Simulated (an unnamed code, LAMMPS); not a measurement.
# A vacancy of O at several sites of glassy 58ZnO-42GeO2 (mol %) (104 atoms), part 2 of 3

Aim: make a vacancy of O at several sites of glassy 58ZnO-42GeO2 (mol %) (104 atoms), relax each, and compare their energies.

unnamed code; Kohn-Sham DFT, PBE, PAW (set soft_1), plane waves.

The cell: 25 Zn, 18 Ge and 61 O. The quench rate of 200 K/ps is orders of magnitude faster than experiment. The network of bonds at the start is that of the classical potential that made the cell. Only the Γ point is sampled, in a cell whose shortest periodic width is 11 Å.

So far. Step 2 (Single point at the start): The r.m.s. force at the start is 1.0 eV/Å. Step 3 (Relaxation): The relaxation converged after 16 steps, 9.77 eV below its start, with a largest force component of 0.047 eV/Å.

## (4) Single point at the relaxed geometry

The electronic structure is read at the final geometry, in a run of its own.

input.yaml

```yaml
crystal:
  lattice:
    - [11.28964, 0.0, 0.0]
    - [0.0, 11.28964, 0.0]
    - [0.0, 0.0, 11.28964]
  atoms:
    - { symbol: Zn, position: [0.28233, 0.81511, 0.12747] }
    - { symbol: Zn, position: [0.87208, 0.56399, 0.03421] }
    - { symbol: Zn, position: [0.2745, 0.43306, 0.6641] }
    - { symbol: Zn, position: [0.28927, 0.95946, 0.88067] }
    - { symbol: Zn, position: [0.98684, 0.46755, 0.74878] }
    - { symbol: Zn, position: [0.38909, 0.26023, 0.50484] }
    [... 92 atom lines left out ...]
    - { symbol: O, position: [0.87263, 0.85432, 0.05593] }
    - { symbol: O, position: [0.86733, 0.37235, 0.66666] }
    - { symbol: O, position: [0.28338, 0.12921, 0.90069] }
    - { symbol: O, position: [0.41945, 0.43528, 0.55045] }
    - { symbol: O, position: [0.26233, 0.24955, 0.64882] }
    - { symbol: O, position: [0.24564, 0.57989, 0.00532] }
kpoints:
  mp_grid: { grid: [1, 1, 1] }
hamiltonian:
  xc: pbe
  pseudopotentials: { kind: paw, paw: { folder: soft_1 } }
scf:
  occupations: { method: fixed }
output:
  forces: true
  stress: true
  populations: intrinsic
  dos:
    method: { smearing: { sigma: 0.1 } }
    de: 0.1
    projected: { site_lists: { Ge: [Ge], O: [O], Zn: [Zn] } }
  eigenvalues: true
  write_density: true
  write_potential: true
  volumetric_format: npy
  elf: true
```

On the command line:

```bash
dft run input.yaml --threads 4 --pin off --max-ram 15872MiB --backend cpu --events-out ev --progress --plain --runs-dir out
```

Numbers of over 12 decimals in the logs are rounded to 6 here.

The program printed:

```text
[...]
Crystal: 104 atoms, lattice volume = 1438.932 Å³
Basis set: ecut = 420 eV, 28113 PW (Γ), exchange–correlation on 160×160×160 points (8 copies of the dense FFT grid, shifted against one another)
Bands: 563, of which v1, the nominal top of the filled ones, is band 459 counted from 1 (458 counted from 0)
Symmetry: 1 space group operations
[...]
k-points: 1
[...]
SCF iter   1: F=—  HF=-194926.811840 eV  |F-HF|=—  |Δ(HF+E_count)|=         —  Δρ=1.03e-1  dr2=1.07e2  ethr=3.10e-3  ⟨swp⟩=5.0  Hψ=1960  notcnv=0  defer=98
[...]
SCF iter  14: F=-194894.040789 eV  HF=-194894.040789 eV  |F-HF|=2.73e-8  |Δ(HF+E_count)|=   5.45e-8  Δρ=2.04e-6  dr2=7.85e-8  ethr=1.09e-11  ⟨swp⟩=16.0  Hψ=4998  notcnv=0
SCF 1 converged in 14 iterations: F = -194894.040789 eV  dr2 = 7.85e-8
[...]
SCF converged after 14 iterations
Free energy (F): -194894.040789 eV
[...]
Internal energy: -194894.040789 eV  (E = F + TS)
E sigma→0 (E₀):  -194894.040789 eV
Fermi energy:    5.145594 eV
[...]
--- Forces (eV/Å), atoms counted from 1 ---
  atom   1  Zn    -0.00385753     0.00297651    -0.01338980
  atom   2  Zn     0.00988571    -0.00738604    -0.00312649
  atom   3  Zn    -0.00707514    -0.00941431     0.00828822
  atom   4  Zn     0.00326615     0.00220941    -0.00150872
  atom   5  Zn     0.00718256    -0.00310625     0.00187022
  atom   6  Zn    -0.00184350     0.00175104    -0.00808118
  atom   7  Zn     0.00900675     0.00946421    -0.00593153
  atom   8  Zn    -0.00153393     0.00644428     0.00350900
  atom   9  Zn     0.01660587     0.00242631     0.00558928
  atom  10  Zn    -0.00027383    -0.00023517     0.00177883
  atom  11  Zn     0.00256337    -0.00645147     0.00230874
  atom  12  Zn    -0.00556582     0.00284002    -0.01125922
  atom  13  Zn    -0.00191120    -0.00066681     0.00643980
  atom  14  Zn    -0.00582073     0.00026597    -0.00852165
[...]
atom 103  O      0.00120380    -0.00414269    -0.00402426
  atom 104  O     -0.00488190    -0.00817973    -0.00119020
  max |Σ_I F_I| component: 8.33e-5 eV/Å
--- Stress (GPa, compression-positive) ---
       -0.151461      -0.884668       0.040346
       -0.884668       1.687356      -1.107026
        0.040346      -1.107026       2.848577
  P = ⅓ Tr σ = 1.4615 GPa (14.615 kbar)
--- Band table (eV) ---
[...]
--- intrinsic populations: 104 sites ---
  site symbol       q [e]
     0     Zn     10.5296
     1     Zn     10.5045
     2     Zn     10.5270
[...]
103      O      6.7822
  spilling = -0.000000 (of n_electrons = 918.000000)
```

Run time: 21 s. Hardware: 4 threads of Intel Xeon Platinum 8488C (Sapphire Rapids), shared host; peak memory 2.5 GiB.

Read from the output:

| Property | Result |
| --- | --- |
| free energy | -194894.0408 eV |
| free energy per atom | -1873.9812 eV/atom |
| SCF cycles | 14 |
| pressure | 1.461 GPa |
| r.m.s. force component | 0.00923 eV/Å |
| longest force | 0.06233 eV/Å |
| Fermi energy | 5.146 eV |
| gap (highest filled to lowest empty level) | 1.23 eV |

## (5) Vacancy of O, site O59

The site has 2 bonded neighbours (Ge2) at 1.79 Å on average, by cutoffs that count no bonds between two metal atoms or like ions. The change is made in the relaxed cell and the atoms are relaxed again, with spin allowed.

input.yaml

```yaml
crystal:
  lattice:
    - [11.28964, 0.0, 0.0]
    - [0.0, 11.28964, 0.0]
    - [0.0, 0.0, 11.28964]
  atoms:
    [... atom lines 1 to 55 left out ...]
    - { symbol: O, position: [0.63342, 0.94659, 0.62771] }
    - { symbol: O, position: [0.6128, 0.48415, 0.7981] }
    - { symbol: O, position: [0.39634, 0.69603, 0.16867] }
    - { symbol: O, position: [0.47243, 0.10598, 0.75333] }
    - { symbol: O, position: [0.07873, 0.67804, 0.39904] }
    - { symbol: O, position: [0.29287, 0.83902, 0.77837] }
    - { symbol: O, position: [0.79533, 0.27547, 0.39805] }
    [... atom lines 63 to 103 left out ...]
magnetization:
  spin_polarized: true
kpoints:
  mp_grid: { grid: [1, 1, 1] }
hamiltonian:
  xc: pbe
  pseudopotentials: { kind: paw, paw: { folder: soft_1 } }
scf:
  occupations: { method: fermi_dirac, width: 0.025 }
  lower_state_search: "off"
output:
  forces: true
  eigenvalues: true
relax:
  f_tol: 0.05
  max_steps: 90
```

The program printed:

```text
[...]
Crystal: 103 atoms, lattice volume = 1438.932 Å³
Basis set: ecut = 420 eV, 28113 PW (Γ), exchange–correlation on 160×160×160 points (8 copies of the dense FFT grid, shifted against one another)
Bands: 560, of which v1, the nominal top of the filled ones, is band 456 counted from 1 (455 counted from 0)
Symmetry: 1 space group operations
[...]
k-points: 1
[...]
Starting moments: Σ|m| = 1.2 μB on 2 of 103 sites
[...]
SCF iter   1: F=—  HF=-194357.552848 eV  |F-HF|=—  |Δ(HF+E_count)|=         —  Δρ=5.29e-2 (↑5.08e-2 ↓5.29e-2)  dr2=1.08e2  dr2_m=1.38e0  M=0.000 μB ∫|m|=0.156 μB  β_m=0.30  ethr=3.10e-3  ⟨swp⟩=6.0  Hψ=4612  notcnv=0  defer=8
[...]
spin=Collinear: Resta preconditioning applied to the charge; magnetization (m = ρ↑ − ρ↓) channel mixes plain (no charge-response kernel on spin).
SCF iter   2: F=—  HF=-194334.953114 eV  |F-HF|=—  |Δ(HF+E_count)|=    2.26e1  Δρ=2.99e-2 (↑2.81e-2 ↓2.99e-2)  dr2=3.64e1  dr2_m=6.83e-1  M=0.000 μB ∫|m|=0.093 μB  β_m=0.30  ethr=3.10e-3  ⟨swp⟩=2.0  Hψ=1910  notcnv=0  defer=192
[...]
SCF iter   6: F=—  HF=-194325.390251 eV  |F-HF|=—  |Δ(HF+E_count)|=   5.12e-2  Δρ=2.23e-3 (↑2.23e-3 ↓2.11e-3)  dr2=7.84e-2  dr2_m=4.06e-2  M=0.000 μB ∫|m|=0.029 μB  β_m=0.30  ethr=3.12e-5  ⟨swp⟩=3.0  Hψ=1844  notcnv=0  defer=190
[...]
spin-set hold released at iteration 6 (site moments contracting): the magnetisation degrees of freedom join the quasi-Newton model from the next iteration; the mixer history was flushed
SCF iter   7: F=—  HF=-194325.390414 eV  |F-HF|=—  |Δ(HF+E_count)|=   1.63e-4  Δρ=1.61e-3 (↑1.61e-3 ↓1.52e-3)  dr2=4.47e-2  dr2_m=2.01e-2  M=0.000 μB ∫|m|=0.022 μB  β_m=0.62  ethr=8.59e-6  ⟨swp⟩=1.0  Hψ=930  notcnv=0  defer=190
[...]
SCF iter  11: F=-194325.412543 eV  HF=-194325.412522 eV  |F-HF|=2.09e-5  |Δ(HF+E_count)|=   5.96e-5  Δρ=3.75e-5 (↑3.73e-5 ↓3.75e-5)  dr2=4.93e-5  dr2_m=1.16e-7  M=0.000 μB ∫|m|=0.000 μB  ethr=6.85e-9  ⟨swp⟩=11.0  Hψ=6385  notcnv=0
WARN: the starting moments were not kept: the SCF closed with an absolute magnetisation of 4.2e-4 μB, where they sum to 1.2 μB in size (2 sites). That is at most 0.1 of that sum. Measured as dr2_m measures the in/out step, that magnetisation stands 1.0e-8 eV from none, [...]
SCF 1 converged in 11 iterations: F = -194325.412543 eV  dr2 = 4.93e-5
[...]
relax step   1: F+E_penalty+E_count = -194325.41254292 eV  Δ(F+E_penalty+E_count) = +0.000e0 eV  max|allowed force component| = 1.535e0 eV/Å  Δτ_max = 0.0000 Å  (11 SCF iters, dr2 threshold 6.25e-5 eV, accepted)
[... from here on, the SCF cycles and remarks between the steps are left out ...]
relax step   2: F+E_penalty+E_count = -194326.02470128 eV  Δ(F+E_penalty+E_count) = -6.122e-1 eV  max|allowed force component| = 1.019e0 eV/Å  Δτ_max = 0.1947 Å  (7 SCF iters, dr2 threshold 1.00e-4 eV, accepted)
relax step   3: F+E_penalty+E_count = -194326.35118109 eV  Δ(F+E_penalty+E_count) = -3.265e-1 eV  max|allowed force component| = 5.012e-1 eV/Å  Δτ_max = 0.1948 Å  (7 SCF iters, dr2 threshold 6.49e-5 eV, accepted)
relax step   4: F+E_penalty+E_count = -194326.49101388 eV  Δ(F+E_penalty+E_count) = -1.398e-1 eV  max|allowed force component| = 4.007e-1 eV/Å  Δτ_max = 0.1715 Å  (7 SCF iters, dr2 threshold 6.08e-5 eV, accepted)
relax step   5: F+E_penalty+E_count = -194326.58557157 eV  Δ(F+E_penalty+E_count) = -9.456e-2 eV  max|allowed force component| = 3.545e-1 eV/Å  Δτ_max = 0.1946 Å  (6 SCF iters, dr2 threshold 3.89e-5 eV, accepted)
relax step   6: F+E_penalty+E_count = -194326.66390324 eV  Δ(F+E_penalty+E_count) = -7.833e-2 eV  max|allowed force component| = 2.857e-1 eV/Å  Δτ_max = 0.1946 Å  (6 SCF iters, dr2 threshold 8.03e-5 eV, accepted)
relax step   7: F+E_penalty+E_count = -194326.73964147 eV  Δ(F+E_penalty+E_count) = -7.574e-2 eV  max|allowed force component| = 2.684e-1 eV/Å  Δτ_max = 0.1940 Å  (6 SCF iters, dr2 threshold 5.30e-5 eV, accepted)
relax step   8: F+E_penalty+E_count = -194326.81896699 eV  Δ(F+E_penalty+E_count) = -7.933e-2 eV  max|allowed force component| = 2.365e-1 eV/Å  Δτ_max = 0.2000 Å  (6 SCF iters, dr2 threshold 4.68e-5 eV, accepted)
relax step   9: F+E_penalty+E_count = -194326.87611450 eV  Δ(F+E_penalty+E_count) = -5.715e-2 eV  max|allowed force component| = 1.603e-1 eV/Å  Δτ_max = 0.1948 Å  (6 SCF iters, dr2 threshold 4.35e-5 eV, accepted)
relax step  10: F+E_penalty+E_count = -194326.89550752 eV  Δ(F+E_penalty+E_count) = -1.939e-2 eV  max|allowed force component| = 2.314e-1 eV/Å  Δτ_max = 0.1970 Å  (7 SCF iters, dr2 threshold 1.18e-5 eV, accepted)
relax step  11: F+E_penalty+E_count = -194326.90232404 eV  Δ(F+E_penalty+E_count) = -6.817e-3 eV  max|allowed force component| = 3.884e-1 eV/Å  Δτ_max = 0.2000 Å  (7 SCF iters, dr2 threshold 2.46e-5 eV, accepted)
relax step  12: F+E_penalty+E_count = -194326.93706507 eV  Δ(F+E_penalty+E_count) = -3.474e-2 eV  max|allowed force component| = 1.301e-1 eV/Å  Δτ_max = 0.0588 Å  (6 SCF iters, dr2 threshold 1.00e-4 eV, accepted)
relax step  13: F+E_penalty+E_count = -194326.97370281 eV  Δ(F+E_penalty+E_count) = -3.664e-2 eV  max|allowed force component| = 1.577e-1 eV/Å  Δτ_max = 0.2000 Å  (11 SCF iters, accepted)
relax step  14: F+E_penalty+E_count = -194327.01522167 eV  Δ(F+E_penalty+E_count) = -4.152e-2 eV  max|allowed force component| = 1.841e-1 eV/Å  Δτ_max = 0.1935 Å  (9 SCF iters, dr2 threshold 2.79e-6 eV, accepted)
relax step  15: F+E_penalty+E_count = -194327.04375105 eV  Δ(F+E_penalty+E_count) = -2.853e-2 eV  max|allowed force component| = 3.490e-1 eV/Å  Δτ_max = 0.1249 Å  (6 SCF iters, dr2 threshold 3.39e-5 eV, accepted)
relax step  16: F+E_penalty+E_count = -194327.09586552 eV  Δ(F+E_penalty+E_count) = -5.211e-2 eV  max|allowed force component| = 1.938e-1 eV/Å  Δτ_max = 0.2000 Å  (7 SCF iters, dr2 threshold 1.00e-4 eV, accepted)
relax step  17: F+E_penalty+E_count = -194327.09313903 eV  Δ(F+E_penalty+E_count) = +2.726e-3 eV  max|allowed force component| = 2.302e-1 eV/Å  Δτ_max = 0.2000 Å  (8 SCF iters, dr2 threshold 1.16e-5 eV, rejected (line search))
relax step  18: F+E_penalty+E_count = -194327.11652336 eV  Δ(F+E_penalty+E_count) = -2.066e-2 eV  max|allowed force component| = 8.843e-2 eV/Å  Δτ_max = 0.0973 Å  (11 SCF iters, accepted)
relax step  19: F+E_penalty+E_count = -194327.12646591 eV  Δ(F+E_penalty+E_count) = -9.943e-3 eV  max|allowed force component| = 9.052e-2 eV/Å  Δτ_max = 0.1000 Å  (10 SCF iters, accepted)
relax step  20: F+E_penalty+E_count = -194327.13156117 eV  Δ(F+E_penalty+E_count) = -5.095e-3 eV  max|allowed force component| = 5.409e-2 eV/Å  Δτ_max = 0.0660 Å  (9 SCF iters, accepted)
relax step  21: F+E_penalty+E_count = -194327.13298585 eV  Δ(F+E_penalty+E_count) = -1.425e-3 eV  max|allowed force component| = 9.782e-2 eV/Å  Δτ_max = 0.1903 Å  (11 SCF iters, accepted)
relax step  22: F+E_penalty+E_count = -194327.14025412 eV  Δ(F+E_penalty+E_count) = -7.268e-3 eV  max|allowed force component| = 5.371e-2 eV/Å  Δτ_max = 0.1112 Å  (8 SCF iters, dr2 threshold 3.42e-6 eV, accepted)
relax step  23: F+E_penalty+E_count = -194327.14362617 eV  Δ(F+E_penalty+E_count) = -3.372e-3 eV  max|allowed force component| = 5.931e-2 eV/Å  Δτ_max = 0.0449 Å  (9 SCF iters, accepted)
relax step  24: F+E_penalty+E_count = -194327.14538651 eV  Δ(F+E_penalty+E_count) = -1.760e-3 eV  max|allowed force component| = 9.222e-2 eV/Å  Δτ_max = 0.1314 Å  (10 SCF iters, accepted)
relax step  25: F+E_penalty+E_count = -194327.11277996 eV  Δ(F+E_penalty+E_count) = +3.261e-2 eV  max|allowed force component| = 4.056e-1 eV/Å  Δτ_max = 0.2000 Å  (9 SCF iters, dr2 threshold 8.50e-6 eV, rejected (line search))
relax step  26: F+E_penalty+E_count = -194327.16115367 eV  Δ(F+E_penalty+E_count) = -1.577e-2 eV  max|allowed force component| = 6.923e-2 eV/Å  Δτ_max = 0.0971 Å  (11 SCF iters, accepted)
relax step  27: F+E_penalty+E_count = -194327.17135607 eV  Δ(F+E_penalty+E_count) = -1.020e-2 eV  max|allowed force component| = 6.640e-2 eV/Å  Δτ_max = 0.1000 Å  (7 SCF iters, dr2 threshold 2.70e-6 eV, accepted)
relax step  28: F+E_penalty+E_count = -194327.17420123 eV  Δ(F+E_penalty+E_count) = -2.845e-3 eV  max|allowed force component| = 1.310e-1 eV/Å  Δτ_max = 0.1463 Å  (10 SCF iters, accepted)
relax step  29: F+E_penalty+E_count = -194327.12402481 eV  Δ(F+E_penalty+E_count) = +5.018e-2 eV  max|allowed force component| = 5.606e-1 eV/Å  Δτ_max = 0.2000 Å  (8 SCF iters, dr2 threshold 1.58e-5 eV, rejected (line search))
relax step  30: F+E_penalty+E_count = -194327.18174212 eV  Δ(F+E_penalty+E_count) = -7.541e-3 eV  max|allowed force component| = 8.038e-2 eV/Å  Δτ_max = 0.0607 Å  (11 SCF iters, accepted)
relax step  31: F+E_penalty+E_count = -194327.17981037 eV  Δ(F+E_penalty+E_count) = +1.932e-3 eV  max|allowed force component| = 2.313e-1 eV/Å  Δτ_max = 0.1000 Å  (10 SCF iters, rejected (line search))
relax step  32: F+E_penalty+E_count = -194327.18605150 eV  Δ(F+E_penalty+E_count) = -4.309e-3 eV  max|allowed force component| = 4.531e-2 eV/Å  Δτ_max = 0.0482 Å  (9 SCF iters, accepted)
relax step  33: F+E_penalty+E_count = -194327.18731372 eV  Δ(F+E_penalty+E_count) = -1.262e-3 eV  max|allowed force component| = 3.940e-2 eV/Å  Δτ_max = 0.0487 Å  (9 SCF iters, accepted)
SCF converged after 9 iterations
Magnetization: 0.0000 μB (456.0000 up, 456.0000 down)
Absolute magnetization: 0.0000 μB (∫|ρ↑−ρ↓|, with the PAW one-centre terms)
[...]
Per-site moments (μB) at R_I (Å): [(-6.978387381034142e-10, 0.782508), (-2.2035206505895708e-10, 0.799190), (-3.279683051787956e-10, 0.825713), (6.36661028993173e-10, 0.739653), (-2.1364674199653556e-10, [...]
Free energy (F): -194327.187314 eV
[...]
Internal energy: -194327.187314 eV  (E = F + TS)
E sigma→0 (E₀):  -194327.187314 eV
Fermi energy:    5.726763 eV
[...]
Σ components = -194327.187314   (vs F -194327.187314, Δ=0.00e0)
--- Forces (eV/Å), atoms counted from 1 ---
  atom   1  Zn     0.00739599    -0.00943980    -0.00174266
  atom   2  Zn     0.01677809    -0.01290176     0.00073685
  atom   3  Zn    -0.00565411     0.00077082     0.00852629
  atom   4  Zn    -0.00607610     0.03305100     0.01546748
[...]
atom 103  O      0.00142023     0.00119630    -0.00048104
  max |Σ_I F_I| component: 8.90e-5 eV/Å
--- Band table (eV) ---
[...]
--- Relaxed structure (33 steps of the walk, 29 accepted, 0 SCFs on fresh bases) ---
  F+E_penalty+E_count = -194327.18731372 eV   max|allowed force component| = 3.940e-2 eV/Å
  atoms:
    - { symbol: Zn, position: [0.285791, 0.842722, 0.161698] }
    - { symbol: Zn, position: [0.891215, 0.569317, 0.023427] }
    - { symbol: Zn, position: [0.276058, 0.419327, 0.663373] }
    - { symbol: Zn, position: [0.301686, 0.953468, 0.885355] }
[...]
- { symbol: O, position: [0.247916, 0.588644, -0.00217861] }
```

Elapsed: 13 min, on 4 threads; peak memory 4.1 GiB.

The program notes that starting moments were not kept.

The relaxation converged after 33 steps, 1.77 eV below its start, with a largest force component of 0.039 eV/Å.

The surroundings of the place of the removed atom, after relaxation: 10 atoms, nearest first, with positions taken from that point. Atoms keep their numbers of the cell before the removal, where the removed atom was number 59.

```tsv
atom	x	y	z	distance (Å)	bonds
Ge41	0.69	0.04	1.20	1.39	4
O52	1.27	-0.88	-0.32	1.57	2
Ge30	-1.26	1.07	0.10	1.66	4
O57	-0.64	1.46	-1.56	2.23	3
Zn9	0.58	0.19	-2.48	2.55	4
O98	-2.60	-0.12	-0.06	2.61	2
O78	0.17	-1.20	2.39	2.68	2
O79	2.12	0.97	1.65	2.86	3
O88	-1.37	-2.80	0.12	3.12	2
Ge40	-2.55	-1.75	-0.71	3.18	4
```

The column of bonds counts only the pairs O-Zn within 2.48 Å, O-Ge within 2.27 Å, Ge-Ge within 2.71 Å; other neighbours, such as metal atoms beside each other in a compound, aren't counted, and periodic images can show an atom twice.

The largest move is 1.75 Å, by O52.

(Continued in part 3 of 3.)

[Logs are printed without paths, hosts, clocks, repeated set-up lines and the standing remarks that a program may print on its own settings, such as how far it seeks lower states.]

[Hosts, paths, dates, database ids (printed as entryN), source tags and the programs' standing remarks are cut or masked in the printed files.]
